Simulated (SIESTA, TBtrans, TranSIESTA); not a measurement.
# Transport through 4 layers of CaO(001) between Li(100) leads, part 2 of 5

Wanted: T(E) and the current-voltage curve of 4 layers of CaO(001) between Li(100) leads. The current runs along the third cell vector; the first and last atoms are layers of the leads.

SIESTA 5.4.2, TranSIESTA 5.4.2 and TBtrans 5.4.2; PBEsol, numerical atomic orbitals (SZP), PseudoDojo norm-conserving files converted to PSML; Green functions with half-infinite leads (the session's first sound run).

So far. Step 2 (The electrode): SIESTA lists orbital radii in bohr. The longest on the lead's atoms, 8.99 bohr, is 4.76 Å, so two such orbitals overlap up to 9.51 Å; the nearest atoms of layers two apart are 8.94 Å apart. The projectors of the pseudopotentials let the Hamiltonian reach a little farther than the overlap.

### 3. The junction at zero bias, case first run

This step: PBEsol, numerical atomic orbitals (SZP), PseudoDojo norm-conserving files converted to PSML; open system by non-equilibrium Green functions (TranSIESTA 5.4.2).

The scattering region is made self-consistent with the leads attached; the density comes from a contour in the complex plane, and the charge is free to flow in or out.

DEV.fdf

```
SystemLabel DEV
NumberOfAtoms 20
NumberOfSpecies 3
%block ChemicalSpeciesLabel
  1 3 Li
  2 8 O
  3 20 Ca
%endblock ChemicalSpeciesLabel
LatticeConstant 1.0 Ang
%block LatticeVectors
  3.440000 0.000000 0.000000
  0.000000 3.440000 0.000000
  0.000000 0.000000 30.180000
%endblock LatticeVectors
AtomicCoordinatesFormat Ang
%block AtomicCoordinatesAndAtomicSpecies
  0.000000 0.000000 0.860000 1
  1.720000 1.720000 2.580000 1
  0.000000 0.000000 4.300000 1
  1.720000 1.720000 6.020000 1
  0.000000 0.000000 7.740000 1
  1.720000 1.720000 9.460000 1
  1.720000 1.720000 11.460000 2
  0.000000 0.000000 11.460000 3
  0.000000 0.000000 13.880000 2
  1.720000 1.720000 13.880000 3
  1.720000 1.720000 16.300000 2
  0.000000 0.000000 16.300000 3
  0.000000 0.000000 18.720000 2
  1.720000 1.720000 18.720000 3
  0.000000 0.000000 20.720000 1
  1.720000 1.720000 22.440000 1
  0.000000 0.000000 24.160000 1
  1.720000 1.720000 25.880000 1
  0.000000 0.000000 27.600000 1
  1.720000 1.720000 29.320000 1
%endblock AtomicCoordinatesAndAtomicSpecies
XC.Functional GGA
XC.Authors PBEsol
PAO.BasisSize SZP
PAO.EnergyShift 0.01 Ry
PAO.SplitNorm 0.15
Mesh.Cutoff 300 Ry
ElectronicTemperature 300 K
Spin non-polarized
MaxSCFIterations 200
SCF.MustConverge true
SCF.DM.Tolerance 0.002
SCF.H.Tolerance 0.03 eV
TS.SCF.DM.Tolerance 0.0001
TS.SCF.H.Tolerance 2.205e-04 Ry
SCF.Mixer.Method Pulay
SCF.Mixer.Weight 0.05
SCF.Mixer.History 10
WriteMullikenPop 1
PAO.Polarization.NonPerturbative true
%block kgrid.MonkhorstPack
  8 0 0 0.0
  0 8 0 0.0
  0 0 2 0.0
%endblock kgrid.MonkhorstPack
%block TS.Elecs
  Left
  Right
%endblock TS.Elecs
%block TS.Elec.Left
  HS ELEC.TSHS
  DM-init bulk
  chemical-potential Left
  semi-inf-direction -A3
  electrode-position 1
  bulk true
  Eta 0.0001 eV
  Out-of-core true
  tbt.Out-of-core false
%endblock TS.Elec.Left
%block TS.Elec.Right
  HS ELEC.TSHS
  DM-init bulk
  chemical-potential Right
  semi-inf-direction +A3
  electrode-position end -1
  bulk true
  Eta 0.0001 eV
  Out-of-core true
  tbt.Out-of-core false
%endblock TS.Elec.Right
%block TS.ChemPots
  Left
  Right
%endblock TS.ChemPots
%block TS.ChemPot.Left
  mu V/2
  contour.eq
    begin
      C-Left
      T-Left
    end
%endblock TS.ChemPot.Left
%block TS.Contour.C-Left
  part circle
  from -70.0 eV + V/2 to -10 kT + V/2
  points 40
  method g-legendre
%endblock TS.Contour.C-Left
%block TS.Contour.T-Left
  part tail
  from prev to inf
  points 10
  method g-fermi
%endblock TS.Contour.T-Left
%block TS.ChemPot.Right
  mu -V/2
  contour.eq
    begin
      C-Right
      T-Right
    end
%endblock TS.ChemPot.Right
%block TS.Contour.C-Right
  part circle
  from -70.0 eV - V/2 to -10 kT - V/2
  points 40
  method g-legendre
%endblock TS.Contour.C-Right
%block TS.Contour.T-Right
  part tail
  from prev to inf
  points 10
  method g-fermi
%endblock TS.Contour.T-Right
TS.Elecs.Neglect.Principal true
TS.Contours.Eq.Pole 2.5 eV
%block TS.Contours.nEq
  neq
%endblock TS.Contours.nEq
%block TS.Contour.nEq.neq
  part line
  from -|V|/2 - 5 kT to |V|/2 + 5 kT
  delta 0.02 eV
  method mid-rule
%endblock TS.Contour.nEq.neq
Diag.ParallelOverK true
SaveElectrostaticPotential true
DM.UseSaveDM true
SolutionMethod transiesta
TS.Voltage 0 eV
TS.SCF.dQ.Converge false
TS.Contours.nEq.Eta 0.005 eV
```

Started as:

```
> OMP_NUM_THREADS=1 mpirun -n 4 siesta DEV.fdf > main.scf0.out
```

Log:

```text
[set-up: chosen lines alone; mixer, timer, moment and ruler lines and repeats of a warning are left out throughout]
                           *  WELCOME TO SIESTA  *
reinit: Reading from file DEV.fdf
reinit: System Label: DEV
Semicore shell(s) with  2 electrons included in the valence for Li
Semicore shell(s) with  8 electrons included in the valence for Ca
# WARNING: This information might be incomplete!
siesta: System type = bulk
initatomlists: Number of atoms, orbitals, and projectors:     20   128   220
redata: Spin configuration                          = none
redata: Mesh Cutoff                                 =   300.0000 Ry
redata: Max. number of SCF Iter                     =      200
Total number of electrons:   100.000000
siesta: k-grid: Number of k-points = 77
Electrode: Left has very few k-points in the semi-infinite direction, at least 20 is recommended.
ts: Voltage                                         =    0.0000 Volts
ts: Electronic temperature                          =  300.000000 K
ts: Solution method                                 =    BTD
ts:           >> Electrodes <<
ts: >> Left
ts:   Semi-infinite direction for electrode         = negative wrt. E3
ts:   Chemical shift                                =    0.000000 eV
ts:   Electronic temperature                        =  300.000000 K
ts:   Bulk H, S in electrode region                 =    T
ts: >> Right
ts:   Semi-infinite direction for electrode         = positive wrt. E3
ts:   Chemical shift                                =    0.000000 eV
ts:   Electronic temperature                        =  300.000000 K
ts:   Bulk H, S in electrode region                 =    T
ts:            >> Residual contour <<
ts:    Number of poles                              =   16
ts:          >> Equilibrium contour <<
 Left principal cell is extending out with 64 elements:
    Atom 4 connects with atom 1
    Orbital 19 connects with orbital 4
    Hamiltonian value: |H(19,1984)|@R=2 =  0.228E-02 eV
    Overlap          :  S(19,1984)|@R=2 = -0.667E-05
 Right principal cell is extending out with 64 elements:
    Atom 1 connects with atom 4
    Orbital 4 connects with orbital 19
    Hamiltonian value: |H(4,2959)|@R=-2 =  0.228E-02 eV
    Overlap          :  S(4,2959)|@R=-2 = -0.667E-05
Attempting to read DM, EDM from TSDE file... Failed...
Attempting to read DM from file... Failed...
transiesta: Initialization run using siesta
InitMesh: MESH = 36 x 36 x 320 = 414720
InitMesh: Mesh cutoff (required, used) =   300.000   302.684 Ry
[...]
iscf     Eharris(eV)        E_KS(eV)     FreeEng(eV)     dDmax    Ef(eV) dHmax(eV)
   scf:    1    -8240.024795    -8321.556796    -8321.561789  1.686371 -5.989946 19.945182
   scf:    2    -8319.319317    -8323.658765    -8323.670222  0.062918 -6.297440 23.365817
   scf:    3    -8327.572567    -8326.563286    -8326.570799  0.026620 -6.094050  6.429554
   scf:    4    -8338.338708    -8333.491776    -8333.499106  0.336442 -6.036094  6.579697
   scf:    5    -8335.288700    -8334.687416    -8334.695390  0.218942 -6.074403  5.817292
   scf:    6    -8333.970875    -8334.659817    -8334.669362  0.121937 -6.158417  6.180874
   scf:    7    -8334.994178    -8334.919282    -8334.927551  0.042637 -6.141044  0.828185
   scf:    8    -8334.571586    -8334.803665    -8334.811851  0.059682 -6.142348  2.358665
   scf:    9    -8334.786747    -8334.795298    -8334.803467  0.001282 -6.142784  2.520681
   scf:   10    -8334.931595    -8334.870100    -8334.878300  0.020166 -6.141494  1.331054
   scf:   11    -8334.423021    -8334.794366    -8334.803104  0.106641 -6.137759  4.255878
   scf:   12    -8334.935716    -8334.939713    -8334.947690  0.045532 -6.143774  0.244468
   scf:   13    -8334.941573    -8334.940794    -8334.948735  0.005952 -6.142647  0.255171
   scf:   14    -8334.940250    -8334.941259    -8334.949272  0.006607 -6.139551  0.168994
   scf:   15    -8334.941595    -8334.941460    -8334.949460  0.001479 -6.139540  0.078099
   scf:   16    -8334.941477    -8334.941510    -8334.949502  0.000910 -6.140451  0.027257
SCF Convergence by DM+H criterion
max |DM_out - DM_in|         :     0.0009098700
max |H_out - H_in|      (eV) :     0.0272570432
SCF cycle converged after 16 iterations
[...]
*  WELCOME TO TRANSIESTA  *
[...]
transiesta: Initializing bulk DM in electrodes.
[...]
transiesta: Charge distribution, target =    100.00000
Total charge                  [Q]  :    100.01008
Device                        [D]  :     75.57334
Left                          [E1] :    11.39651
Left                 / device [C1] :     0.52011
Right                         [E2] :    11.39651
Right                / device [C2] :     0.52011
Other                         [O]  :      0.60349
Excess charge                [dQ]  :  1.00827E-02
ts-q:         D        E1        C1        E2        C2         dQ
ts-q:    75.589    11.397     0.541    11.397     0.541  0.676E-01
[...]
iscf     Eharris(eV)        E_KS(eV)     FreeEng(eV)     dDmax    Ef(eV) dHmax(eV)
ts-scf:    1    -8480.173038    -8479.337666    -8479.337666  0.009255 -6.140451  0.489976
ts-q:    75.508    11.397     0.503    11.397     0.506 -0.862E-01
ts-scf:    2    -8476.220099    -8477.860885    -8477.860885  0.006872 -6.140451  0.910748
ts-q:    75.543    11.397     0.533    11.397     0.529  0.206E-02
ts-scf:    3    -8479.671267    -8478.747858    -8478.747858  0.005316 -6.140451  0.482885
ts-q:    75.560    11.397     0.524    11.397     0.550  0.311E-01
ts-scf:    4    -8479.129785    -8478.952716    -8478.952716  0.004511 -6.140451  1.448452
ts-q:    75.564    11.397     0.538    11.397     0.538  0.375E-01
ts-scf:    5    -8479.066727    -8479.024047    -8479.024047  0.002913 -6.140451  0.245292
ts-q:    75.553    11.397     0.530    11.397     0.529  0.814E-02
ts-scf:    6    -8478.033837    -8478.539160    -8478.539160  0.003238 -6.140451  0.086493
ts-q:    75.548    11.397     0.522    11.397     0.526 -0.645E-02
ts-scf:    7    -8477.994916    -8478.272601    -8478.272601  0.001844 -6.140451  0.275465
ts-q:    75.550    11.397     0.527    11.397     0.527  0.841E-03
ts-scf:    8    -8478.417407    -8478.343051    -8478.343051  0.000862 -6.140451  0.055573
ts-q:    75.555    11.397     0.532    11.397     0.530  0.141E-01
ts-scf:    9    -8478.602962    -8478.469143    -8478.469143  0.001042 -6.140451  0.181259
ts-q:    75.551    11.397     0.529    11.397     0.528  0.502E-02
ts-scf:   10    -8478.265319    -8478.370451    -8478.370451  0.000718 -6.140451  0.010647
ts-q:    75.546    11.397     0.527    11.397     0.528 -0.274E-02
ts-scf:   11    -8478.278799    -8478.327292    -8478.327292  0.000570 -6.140451  0.089312
ts-q:    75.548    11.397     0.528    11.397     0.528  0.109E-02
ts-scf:   12    -8478.398271    -8478.361549    -8478.361549  0.000265 -6.140451  0.034199
ts-q:    75.550    11.397     0.529    11.397     0.529  0.410E-02
ts-scf:   13    -8478.423949    -8478.391784    -8478.391784  0.000183 -6.140451  0.004878
ts-q:    75.551    11.397     0.529    11.397     0.529  0.596E-02
ts-scf:   14    -8478.421750    -8478.406177    -8478.406177  0.000155 -6.140451  0.035942
ts-q:    75.551    11.397     0.529    11.397     0.529  0.448E-02
ts-scf:   15    -8478.377335    -8478.392245    -8478.392245  0.000123 -6.140451  0.002640
ts-q:    75.551    11.397     0.529    11.397     0.529  0.438E-02
ts-scf:   16    -8478.390181    -8478.391244    -8478.391244  0.000009 -6.140451  0.000308
SCF Convergence by DM+H criterion
max |DM_out - DM_in|         :     0.0000087982
max |H_out - H_in|      (eV) :     0.0003079348
     Q(TS) - Q(dev)          :     0.0043812404
SCF cycle converged after 16 iterations
[...]
siesta: E_KS(eV) =            -8334.9511
[...]
Max    0.783400    constrained
[...]
Max    0.783400    constrained
[...]
transiesta: Charge distribution, target =    100.00000
Total charge                  [Q]  :    100.00438
Device                        [D]  :     75.55053
Left                          [E1] :    11.39651
Left                 / device [C1] :     0.52867
Right                         [E2] :    11.39651
Right                / device [C2] :     0.52867
Other                         [O]  :      0.60349
Excess charge                [dQ]  :  4.38124E-03
[...]
siesta: Final energy (eV):
siesta:  Band Struct. =   -2896.957878
siesta:       Kinetic =    4401.216623
siesta:       Hartree =   21814.766240
siesta:         Edftu =       0.000000
siesta:       Eso     =       0.000000
siesta:    Ext. field =       0.000000
siesta:         Exch. =   -1656.922173
siesta:         Corr. =    -125.059480
siesta:     Bulk bias =       0.000000
siesta:   Exch.-corr. =   -1781.981653
siesta:  Ion-electron =  -48966.582385
siesta:       Ion-ion =   16197.630029
siesta:       Ekinion =       0.000000
siesta: D3 dispersion =       0.000000
siesta:         Total =   -8334.951146
ts:         E-dN  =       0.000000
ts:     Band Stru =   -2003.393185
ts:       Kinetic =    3262.121958
ts:      Ion-elec =  -47970.927818
ts:         Total =   -8478.391244
siesta:         Fermi =      -6.140451
siesta: Atomic forces (eV/Ang):
siesta:      1   -0.000000   -0.000000   -0.010336
siesta:      2   -0.000000    0.000000    0.024320
siesta:      3    0.000000   -0.000000   -0.020101
siesta:      4   -0.000000    0.000000   -0.059410
siesta:      5    0.000000    0.000000    0.022606
siesta:      6    0.000000    0.000000    0.034895
siesta:      7   -0.000000   -0.000000   -0.230150
siesta:      8   -0.000000   -0.000000   -0.783400
siesta:      9   -0.000000   -0.000000   -0.015233
siesta:     10   -0.000000   -0.000000   -0.095701
siesta:     11   -0.000000   -0.000000    0.015229
siesta:     12   -0.000000   -0.000000    0.095719
siesta:     13   -0.000000   -0.000000    0.230147
siesta:     14   -0.000000   -0.000000    0.783394
siesta:     15    0.000000    0.000000   -0.034904
siesta:     16    0.000000    0.000000   -0.022607
siesta:     17   -0.000000    0.000000    0.059420
siesta:     18    0.000000   -0.000000    0.020099
siesta:     19   -0.000000    0.000000   -0.024323
siesta:     20   -0.000000   -0.000000    0.010336
siesta: ----------------------------------------
siesta:    Tot   -0.000000   -0.000000    0.000000
[...]
WARNING: BASIS_ENTHALPY and BASIS_HARRIS_ENTHALPY files are deprecated. They will be removed in future releases.
[...]
Mulliken Atomic Populations:
Atom #   charge [q] valence [e]  Species
     1     0.000217    2.999783  Li
     2    -0.002412    3.002412  Li
     3     0.006205    2.993795  Li
     4     0.033400    2.966600  Li
     5     0.017862    2.982138  Li
     6    -0.129799    3.129799  Li
     7    -0.609924    6.609924  O
     8     0.718995    9.281005  Ca
     9    -0.631258    6.631258  O
    10     0.594525    9.405475  Ca
    11    -0.631258    6.631258  O
    12     0.594525    9.405475  Ca
    13    -0.609925    6.609925  O
    14     0.718995    9.281005  Ca
    15    -0.129799    3.129799  Li
    16     0.017863    2.982137  Li
    17     0.033400    2.966600  Li
    18     0.006204    2.993796  Li
    19    -0.002412    3.002412  Li
    20     0.000217    2.999783  Li
--------------------
 Total    -0.004381
[...]
Job completed
Job completed
```

Elapsed: 46 s, on 4 MPI ranks of Arm Neoverse V1, shared host; peak memory 0.89 GiB.

This step gave:

```yaml
orbitals: 128
excess_charge_of_the_open_region: 0.00438 e
```

The open region is not held to a fixed charge; it ends 0.0044 electron over neutrality, which is small.

[end of part 2 of 5]

[Logs are printed without paths, hosts, clocks, repeated set-up lines and the standing remarks that a program may print on its own settings, such as how far it seeks lower states.]

[Hosts, paths, dates, database ids (printed as entryN), source tags and the programs' standing remarks are cut or masked in the printed files.]

[The hand estimate by Mott's formula is printed only where it lies within 25 % of the full integral.]
